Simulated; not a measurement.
# 2H-TaSSe monolayer in a perpendicular field

Aim: how the 2H-TaSSe monolayer screens a field along its normal, and what the field does to its bands. A positive field points along +c.

Program: an electronic-structure code. Level of theory: plane-wave DFT, PBE-D3(BJ), built-in PAW (set soft_1); PAW set soft_1. Results are calculated unless marked as measured.

## Step 1: The structure

The cell holds 3 atoms: 1 Se, 1 Ta and 1 S. Its edges and angles: a = 3.405 Å, b = 3.405 Å, c = 38.225 Å, α = 90.0°, β = 90.0°, γ = 120.0°. Vacuum lies along c.

## Step 2: Relaxation

The starting cell is a guess, so the in-plane lattice and the atoms are relaxed first, with the slab cut off from its images along the normal.

Input file input.yaml:

```yaml
crystal:
  lattice:
    - [3.405, 0.0, 0.0]
    - [-1.7025, 2.9488164999, 0.0]
    - [0.0, 0.0, 38.2245384125]
  atoms:
    - { symbol: Se, position: [0.3333333333, 0.6666666667, 0.4525888531] }
    - { symbol: Ta, position: [0.0, 0.0, 0.5028961436], spin: 1.0 }
    - { symbol: S, position: [0.3333333333, 0.6666666667, 0.5474111469] }
  periodic: [true, true, false]
magnetization:
  spin_polarized: true
kpoints:
  mp_grid: { grid: [12, 12, 1] }
hamiltonian:
  xc: pbe
  dispersion: d3bj
  pseudopotentials: { kind: paw, paw: { folder: soft_1 } }
scf:
  occupations: { method: fermi_dirac, width: 0.05 }
  convergence: { dr2_threshold: 1.0e-09 }
relax:
  f_tol: 0.004
  max_steps: 90
  cell: {}
output:
  write_potential: true
  write_density: true
  volumetric_format: npy
```

Command:

```
$ dft run input.yaml --threads 2 --pin off --max-ram 3072MiB --backend cpu --events-out ev --progress --plain --runs-dir out
```

Numbers of over 12 decimals in the logs are rounded to 6 here.

The log of the run:

```text
Warning: relax.cell: scf.convergence.dr2_threshold = 1e-9 eV is looser than the 1.6161350882e-10 eV advised for a relaxation that steers and ends on the stress (1e-10 eV for each atom of the cell: 3, times the square of relax.cell.stress_2d_tol = 0.05 N/m over 13.6 Å (the atoms' height at the walk's start and 5 Å past either face), 3.670e-2 GPa, over a crystal's default 0.05). What an SCF threshold leaves in a stress goes as its square root, and in the free energy as the threshold itself, and one threshold admits the most on a small cell: [figures from the program's tests cut] Set scf.convergence.dr2_threshold to 1.6161350882e-10 eV or tighter. [rest of the remark cut]
Engine: dft, aarch64-unknown-linux-gnu
Pseudopotentials: kind: paw
Pseudopotential: Se, paw, valence charge 16, recommended cutoff 420 eV (normal), soft_1/Se.paw
Pseudopotential: Ta, paw, valence charge 13, recommended cutoff 420 eV (normal), soft_1/Ta.paw
Pseudopotential: S, paw, valence charge 6, recommended cutoff 420 eV (normal), soft_1/S.paw
Functional definition: PBE
  parameter kappa = 0.804
  parameter beta = 0.066725
  exchange = pbe_x(kappa = kappa, mu = beta*pi^2/3)
  correlation = pbe_c(beta = beta)
Crystal: 3 atoms, lattice volume = 383.802 Å³
Basis set: ecut = 420 eV, 7495 PW (Γ), exchange–correlation on 48×48×512 points (8 copies of the dense FFT grid, shifted against one another)
Bands: 22, of which v1, the nominal top of the filled ones, is band 18 counted from 1 (17 counted from 0)
Symmetry: 6 space group operations
Space group: P3m1 (ITA 156), of the structure as read, at distance tolerance 7.3e-5 Å
Magnetic group: BNS 156.49 (UNI 1279), of the structure as read, at distance tolerance 7.3e-5 Å
k-points: 19 of 144 (time reversal used)
Non-local potential: Se, projectors of the file, l = 0: 2, l = 1: 2, l = 2: 3, l = 3: 1
Non-local potential: Ta, projectors of the file, l = 0: 3, l = 1: 2, l = 2: 2, l = 3: 1
Non-local potential: S, projectors of the file, l = 0: 2, l = 1: 2, l = 2: 1
PAW form: soft (Blöchl's): semilocal exchange-correlation on the pseudo side does not see the compensation charge
PAW one-centre angular grid: Se, 590 points (default); XC on 64 Gauss nodes
PAW one-centre angular grid: Ta, 590 points (default); XC on 64 Gauss nodes
PAW one-centre angular grid: S, 110 points (default); XC on 64 Gauss nodes
Initial density: superposition of atomic densities (neutral atoms: chi_scale 0, normalization atom)
Starting moments: Σ|m| = 1 μB on 1 of 3 sites
Initial wavefunctions: pseudopotential atomic-orbital guess
Functional: x = pbe(κ = 0.804, μ = 0.219515), c = pbe(β = 0.066725)
SCF iter   1: F=—  HF=-16307.944906 eV  |F-HF|=—  |Δ(HF+E_count)|=         —  Δρ=9.57e-3 (↑9.57e-3 ↓7.91e-3)  dr2=1.77e0  dr2_m=2.74e-2  M=0.719 μB ∫|m|=0.804 μB  β_m=0.30  ethr=3.10e-3  ⟨swp⟩=16.3  Hψ=7142  notcnv=0
Mixer restart at iter 1: flushing history
preconditioner: auto → LDOS  [metal: Δε(μ)=0.079 eV  Ē_g=8.139 eV  σ=0.050 eV  W_gap=0.33  n_scr=22 (ndim 8)  ℏωp=7.8 eV  f_vac=0.797  D(μ)=1.46/eV (n_scr^D=10)]
spin=Collinear: LDOS preconditioning applied to the charge; magnetization (m = ρ↑ − ρ↓) channel mixes plain (no charge-response kernel on spin).
SCF iter   2: F=—  HF=-16307.628909 eV  |F-HF|=—  |Δ(HF+E_count)|=   3.16e-1  Δρ=6.32e-3 (↑6.32e-3 ↓5.26e-3)  dr2=6.78e-1  dr2_m=1.40e-2  M=0.719 μB ∫|m|=0.793 μB  β_m=0.51  ethr=3.10e-3  ⟨swp⟩=3.1  Hψ=1539  notcnv=0
SCF iter   3: F=—  HF=-16307.522645 eV  |F-HF|=—  |Δ(HF+E_count)|=   1.06e-1  Δρ=1.86e-3 (↑1.77e-3 ↓1.86e-3)  dr2=2.64e-2  dr2_m=1.68e-3  M=0.702 μB ∫|m|=0.741 μB  β_m=0.70  ethr=1.94e-3  ⟨swp⟩=3.4  Hψ=1734  notcnv=0
SCF iter   4: F=—  HF=-16307.534489 eV  |F-HF|=—  |Δ(HF+E_count)|=         —  Δρ=1.13e-3 (↑1.13e-3 ↓5.51e-4)  dr2=7.69e-3  dr2_m=1.77e-3  M=0.628 μB ∫|m|=0.647 μB  β_m=0.70  ethr=7.55e-5  ⟨swp⟩=3.5  Hψ=2098  notcnv=0
SCF iter   5: F=—  HF=-16307.533357 eV  |F-HF|=—  |Δ(HF+E_count)|=   1.13e-3  Δρ=4.00e-4 (↑2.97e-4 ↓4.00e-4)  dr2=4.77e-4  dr2_m=3.80e-4  M=0.611 μB ∫|m|=0.626 μB  β_m=0.80  ethr=2.20e-5  ⟨swp⟩=2.8  Hψ=1666  notcnv=0
SCF iter   6: F=—  HF=-16307.533712 eV  |F-HF|=—  |Δ(HF+E_count)|=   3.55e-4  Δρ=2.44e-4 (↑2.44e-4 ↓2.30e-4)  dr2=1.27e-4  dr2_m=1.87e-4  M=0.588 μB ∫|m|=0.600 μB  β_m=0.90  ethr=1.36e-6  ⟨swp⟩=4.1  Hψ=1991  notcnv=0
SCF iter   7: F=—  HF=-16307.534073 eV  |F-HF|=—  |Δ(HF+E_count)|=   3.61e-4  Δρ=1.38e-4 (↑1.38e-4 ↓1.26e-4)  dr2=3.61e-5  dr2_m=5.59e-5  M=0.550 μB ∫|m|=0.559 μB  β_m=0.95  ethr=3.62e-7  ⟨swp⟩=3.5  Hψ=1928  notcnv=0
SCF iter   8: F=—  HF=-16307.534280 eV  |F-HF|=—  |Δ(HF+E_count)|=   2.07e-4  Δρ=8.60e-5 (↑7.70e-5 ↓8.60e-5)  dr2=1.40e-5  dr2_m=2.19e-5  M=0.513 μB ∫|m|=0.520 μB  β_m=0.80  ethr=1.03e-7  ⟨swp⟩=3.9  Hψ=2013  notcnv=0
SCF iter   9: F=—  HF=-16307.534491 eV  |F-HF|=—  |Δ(HF+E_count)|=   2.12e-4  Δρ=5.41e-5 (↑5.10e-5 ↓5.41e-5)  dr2=9.20e-6  dr2_m=8.42e-6  M=0.456 μB ∫|m|=0.463 μB  β_m=0.99  ethr=4.00e-8  ⟨swp⟩=5.0  Hψ=2285  notcnv=0
SCF iter  10: F=—  HF=-16307.534614 eV  |F-HF|=—  |Δ(HF+E_count)|=   1.23e-4  Δρ=3.72e-5 (↑3.72e-5 ↓2.92e-5)  dr2=6.41e-6  dr2_m=2.96e-6  M=0.389 μB ∫|m|=0.395 μB  β_m=0.99  ethr=2.63e-8  ⟨swp⟩=4.9  Hψ=2411  notcnv=0
SCF iter  11: F=—  HF=-16307.534648 eV  |F-HF|=—  |Δ(HF+E_count)|=   3.43e-5  Δρ=1.75e-5 (↑1.75e-5 ↓1.61e-5)  dr2=3.16e-6  dr2_m=6.37e-7  M=0.347 μB ∫|m|=0.353 μB  β_m=1.00  ethr=1.83e-8  ⟨swp⟩=4.3  Hψ=2171  notcnv=0
SCF iter  12: F=—  HF=-16307.534657 eV  |F-HF|=—  |Δ(HF+E_count)|=   8.39e-6  Δρ=6.46e-6 (↑5.23e-6 ↓6.46e-6)  dr2=3.20e-7  dr2_m=3.96e-8  M=0.322 μB ∫|m|=0.326 μB  β_m=0.91  ethr=9.02e-9  ⟨swp⟩=4.4  Hψ=2149  notcnv=0
SCF iter  13: F=—  HF=-16307.534657 eV  |F-HF|=—  |Δ(HF+E_count)|=   8.89e-7  Δρ=2.58e-6 (↑2.58e-6 ↓2.34e-6)  dr2=8.64e-8  dr2_m=7.20e-9  M=0.316 μB ∫|m|=0.320 μB  β_m=0.83  ethr=9.13e-10  ⟨swp⟩=4.6  Hψ=2246  notcnv=0
SCF iter  14: F=—  HF=-16307.534658 eV  |F-HF|=—  |Δ(HF+E_count)|=   2.38e-7  Δρ=9.87e-7 (↑9.87e-7 ↓8.92e-7)  dr2=7.05e-9  dr2_m=1.51e-9  M=0.314 μB ∫|m|=0.318 μB  β_m=0.84  ethr=2.47e-10  ⟨swp⟩=3.5  Hψ=1947  notcnv=0
SCF iter  15: F=—  HF=-16307.534658 eV  |F-HF|=—  |Δ(HF+E_count)|=   5.75e-8  Δρ=2.46e-7 (↑2.42e-7 ↓2.46e-7)  dr2=5.84e-10  dr2_m=1.46e-10  M=0.313 μB ∫|m|=0.317 μB  β_m=0.83  ethr=2.01e-11  ⟨swp⟩=4.7  Hψ=2259  notcnv=0
SCF iter  16: F=-16307.534658 eV  HF=-16307.534658 eV  |F-HF|=1.75e-9  |Δ(HF+E_count)|=   5.48e-9  Δρ=9.76e-8 (↑8.04e-8 ↓9.76e-8)  dr2=1.99e-10  dr2_m=1.38e-11  M=0.313 μB ∫|m|=0.317 μB  ethr=1.67e-12  ⟨swp⟩=9.4  Hψ=6849  notcnv=0
[...]
the starting moments were not kept: the SCF closed with an absolute magnetisation of 6.2e-6 μB, where they sum to 1 μB in size (1 site). That is at most 0.1 of that sum. Measured as dr2_m measures the in/out step, that magnetisation stands 4.8e-12 eV from none, at or under the dr2_threshold of 1.0e-9 eV: it is no larger than a step whose dr2_m would equal this threshold.
SCF 3 converged in 11 iterations: F = -16308.107667 eV  dr2 = 5.57e-11
relax step   3: F+E_penalty+E_count = -16308.10766697 eV  Δ(F+E_penalty+E_count) = -6.919e-3 eV  max|allowed force component| = 7.992e-2 eV/Å  Δτ_max = 0.0092 Å  P = +0.110 N/m  Ω = 376.629 Å³  energy of the carried Pulay correction = +1.337e-4 eV  fix = [c, alpha, beta]  reactions: c +0.000 N/m  (11 SCF iters, accepted)
[...]
relax step   4: F+E_penalty+E_count = -16308.10785957 eV  Δ(F+E_penalty+E_count) = -1.926e-4 eV  max|allowed force component| = 9.934e-3 eV/Å  Δτ_max = 0.0029 Å  P = -0.001 N/m  Ω = 376.922 Å³  energy of the carried Pulay correction = +1.282e-4 eV  fix = [c, alpha, beta]  reactions: c -0.000 N/m  (9 SCF iters, accepted)
[...]
relax step   5: F+E_penalty+E_count = -16308.10786319 eV  Δ(F+E_penalty+E_count) = -3.623e-6 eV  max|allowed force component| = 4.196e-3 eV/Å  Δτ_max = 0.0008 Å  P = +0.016 N/m  Ω = 376.932 Å³  energy of the carried Pulay correction = +1.280e-4 eV  fix = [c, alpha, beta]  reactions: c +0.000 N/m  (5 SCF iters, accepted)
[...]
relax step   6: F+E_penalty+E_count = -16308.10786299 eV  Δ(F+E_penalty+E_count) = +2.034e-7 eV  max|allowed force component| = 1.217e-4 eV/Å  Δτ_max = 0.0001 Å  P = -0.003 N/m  Ω = 377.003 Å³  energy of the carried Pulay correction = +1.266e-4 eV  fix = [c, alpha, beta]  reactions: c -0.000 N/m  (6 SCF iters, accepted)
Initial wavefunctions: pseudopotential atomic-orbital guess (no wavefunctions were taken with the density)
iter 1 solved again at ethr=2.08e-7 eV; its pass at ethr=3.10e-3 eV (dr2=7.28e-5 eV) is discarded
SCF iter   1: F=—  HF=-16308.107701 eV  |F-HF|=—  |Δ(HF+E_count)|=         —  Δρ=4.79e-6 (↑4.78e-6 ↓4.79e-6)  dr2=5.15e-8  dr2_m=4.10e-11  M=-0.000 μB ∫|m|=0.000 μB  β_m=0.65  ethr=2.08e-7  ⟨swp⟩=7.0  Hψ=11386  notcnv=0
eigensolver tolerance schedule: the retry pair's looser diagonalisation over-reported the residual by 1413.92 of it (diagonalisation noise at 0.10 of the residual, at the tolerance the schedule requests for it); recorded, not acted on — ethr = c·dr2/N_el stays at c = 1.0e-1
spin=Collinear: LDOS preconditioning applied to the charge; magnetization (m = ρ↑ − ρ↓) channel mixes plain (no charge-response kernel on spin).
SCF iter   2: F=—  HF=-16308.107698 eV  |F-HF|=—  |Δ(HF+E_count)|=   3.71e-6  Δρ=1.79e-6 (↑1.78e-6 ↓1.79e-6)  dr2=1.04e-8  dr2_m=2.99e-11  M=-0.000 μB ∫|m|=0.000 μB  β_m=0.58  ethr=1.47e-10  ⟨swp⟩=4.7  Hψ=2583  notcnv=0
SCF iter   3: F=—  HF=-16308.107698 eV  |F-HF|=—  |Δ(HF+E_count)|=   8.23e-9  Δρ=4.49e-7 (↑4.48e-7 ↓4.49e-7)  dr2=1.11e-9  dr2_m=2.05e-11  M=-0.000 μB ∫|m|=0.000 μB  β_m=0.58  ethr=2.96e-11  ⟨swp⟩=3.9  Hψ=1902  notcnv=0
SCF iter   4: F=-16308.107698 eV  HF=-16308.107698 eV  |F-HF|=1.93e-9  |Δ(HF+E_count)|=   3.10e-9  Δρ=1.13e-7 (↑1.13e-7 ↓8.79e-8)  dr2=6.37e-11  dr2_m=7.89e-12  M=-0.000 μB ∫|m|=0.000 μB  ethr=2.86e-12  ⟨swp⟩=12.9  Hψ=7205  notcnv=0
the starting moments were not kept: the SCF closed with an absolute magnetisation of 3.8e-5 μB, where they sum to 1 μB in size (1 site). That is at most 0.1 of that sum. Measured as dr2_m measures the in/out step, that magnetisation stands 1.8e-10 eV from none, at or under the dr2_threshold of 1.0e-9 eV: it is no larger than a step whose dr2_m would equal this threshold.
SCF 7 converged in 4 iterations: F = -16308.107698 eV  dr2 = 6.37e-11
relax step   7: F+E_penalty+E_count = -16308.10769765 eV  Δ(F+E_penalty+E_count) = +1.653e-4 eV  max|allowed force component| = 2.234e-4 eV/Å  Δτ_max = 0.0000 Å  P = +0.000 N/m  Ω = 377.003 Å³  fix = [c, alpha, beta]  reactions: c +0.000 N/m  stress off target by 2.64e-4 N/m on what of the cell is left free  SCF on the basis re-selected at this cell (its energy is not comparable with the rows above)  (4 SCF iters)
basis re-selected at this cell: Δ(F+E_penalty+E_count) = +1.653e-4 eV, ΔP = +0.003 N/m vs the last step (what re-selecting the basis moved, of the pressure what is left beyond the Pulay correction that the steps carried, after the strain that the cell walked since its last selection, with what the two solves' SCF thresholds leave and, on support functions, any second-order correction that the steps lacked; it is no m [...]
WARN: The input density's exchange-correlation potential varies sharply where the density is thin. Do not read a vacuum level from v_tot or v_xc, or from such a field of the output density. On a cell that repeats whose density bears no net charge and no dipole along the vacuum's axis use v_es (v_loc + v_h of the components); under efield.dipole_correction with no amplitude use v_es + v_field, which holds any external [...]
SCF converged after 4 iterations
Magnetization: -0.0000 μB (17.5000 up, 17.5000 down)
Absolute magnetization: 0.0000 μB (∫|ρ↑−ρ↓|, with the PAW one-centre terms)
Spin contamination: 0.0000 ħ² per cell (⟨S²⟩ above its minimum at these occupations)
Per-site moments (μB) at R_I (Å): [(-6.568411225234201e-7, 1.074457), (-1.603668668844795e-5, 1.017715), (-1.9284184863577994e-6, 1.017715)]
Free energy (F): -16308.107698 eV
Harris-Foulkes:  -16308.107698 eV  (|F-HF|=1.93e-9)
Internal energy: -16308.087473 eV  (E = F + TS)
E sigma→0 (E₀):  -16308.097585 eV
Entropy (-TS):   -0.020224 eV (-6.741 meV/atom)
Fermi energy:    -5.573956 eV
--- Per-component energies (eV) ---
  E_band       = -1096.315388
  E_kinetic    = 609.276011
  E_local      = -93864.022334  (includes V_loc(G=0)·N_el)
  E_nonlocal   = -330.809448
  E_hartree    = 46598.504528
  E_xc         = -495.426816
  E_vxc        = -406.944376  (∫ρ·V_xc dr)
  E_paw        = -11043.237179  (= ΣΔE_a)
  E_vpaw       = -300.823535  (= ΣTr[D̂ρ^β])
  E_aug_tail   = -0.000270  (compensation charges beyond the density's cutoff)
  E_ewald      = 42218.532790
  E_disp       = -0.904755  (pairwise vdW)
  E_smearing   = -0.020224  (= −TS)
  E_closure    = 0.000000  (closes the sum)
  Σ components = -16308.107698   (vs F -16308.107698, Δ=0.00e0)
--- Forces (eV/Å), atoms counted from 1 ---
  atom   1  Se     0.00000000    -0.00000000    -0.00018174
  atom   2  Ta    -0.00000000    -0.00000000    -0.00004190
  atom   3  S      0.00000000    -0.00000000     0.00022329
  max |Σ_I F_I| component: 3.44e-7 eV/Å
--- 2D stress c σ (N/m, compression-positive) ---
        0.000264       0.000000       0.000000
        0.000000       0.000264       0.000000
        0.000000       0.000000       0.000000
  P = ½ c Tr σ = 0.0003 N/m
--- Band table (eV; the first three rows and the last of 38) ---
  k-point 0 ↑: bands = [... 14 lower, -7.2976, -6.4311, -6.4311, -4.7069, -2.3104, -2.3104, -2.2036, -2.2036]
  k-point 1 ↑: bands = [... 14 lower, -7.4243, -6.5583, -6.5171, -4.7897, -2.5329, -2.3417, -2.2907, -2.1033]
  k-point 2 ↑: bands = [... 14 lower, -7.8723, -6.7875, -6.7017, -5.1100, -2.8500, -2.4569, -2.2984, -1.6328]
  k-point 18 ↓: bands = [... 14 lower, -9.0303, -8.3813, -7.3712, -4.9423, -3.2891, -1.6281, -1.1291, 0.0521]
  the weakly bound empty levels are not read free of the cell's end (no_gap_told)
--- Relaxed structure (6 steps of the walk, 6 accepted, 1 SCFs on fresh bases) ---
  F+E_penalty+E_count = -16308.10769765 eV   max|allowed force component| = 2.234e-4 eV/Å   (the final SCF, on the basis selected at the relaxed cell)
  cell:  # Å, volume = 377.0029 Å³
    - [3.374706, 0, 0]
    - [-1.687353, 2.922581, 0]
    - [0, 0, 38.2245384125]
  atoms:
    - { symbol: Se, position: [0.333333, 0.666667, 0.457616] }
    - { symbol: Ta, position: [0, -3.7007434155248937e-17, 0.502842] }
    - { symbol: S, position: [0.333333, 0.666667, 0.542438] }
```

Wall time 2.1 min (2 threads of Arm Neoverse V1, shared host); peak memory 0.73 GiB.

Step by step:

| step | energy less that of the first step (eV) | largest force component (eV/Å) | volume (Å³) |
| --- | --- | --- | --- |
| 1 | 0.0000 | 2.6000 | 383.80 |
| 2 | -0.5661 | 0.3881 | 381.18 |
| 3 | -0.5730 | 0.0799 | 376.63 |
| 4 | -0.5732 | 0.0099 | 376.92 |
| 5 | -0.5732 | 0.0042 | 376.93 |
| 6 | -0.5732 | 0.0001 | 377.00 |
| 7* | -0.5730 | 0.0002 | 377.00 |

Relaxation steps marked * repeat the geometry before them on a plane-wave basis chosen anew for their cell, so energy and pressure can jump there.

Forces are held to the 6 operations that the run works with; a distortion that breaks them can't arise in this run.

| cell as run | before | after | change |
| --- | --- | --- | --- |
| a (Å) | 3.405 | 3.375 | -0.9 % |
| b (Å) | 3.405 | 3.375 | -0.9 % |

The atoms that moved most (Å, along periodic axes as changes of fractional coordinates times the final cell, across vacuum about the mean position):

| atom | dx | dy | dz | length |
| --- | --- | --- | --- | --- |
| Se1 | 0.000 | 0.000 | 0.192 | 0.192 |
| S3 | 0.000 | 0.000 | -0.190 | 0.190 |

Final coordinates:

```xyz
3
Lattice="3.3747 0.0000 0.0000 -1.6874 2.9226 0.0000 0.0000 0.0000 38.2245" Properties=species:S:1:pos:R:3
Se    0.0000    1.9484   17.4922
Ta    0.0000    0.0000   19.2209
S     0.0000    1.9484   20.7344
```

Numbers from this step:

* energy at zero smearing: -16308.0976 eV

The lattice constant a goes from 3.405 to 3.375 Å.

(Continued in part 2 of 2.)

[Logs are printed without paths, hosts, clocks, repeated set-up lines and the standing remarks that a program may print on its own settings, such as how far it seeks lower states.]

[Hosts, paths, dates, database ids (printed as entryN), source tags and the programs' standing remarks are cut or masked in the printed files.]

[Maps of the electrostatic potential energy from the program leave out the sawtooth potential of an applied field or a dipole correction, so their vacuum need not be flat; planar profiles and work functions include it.]
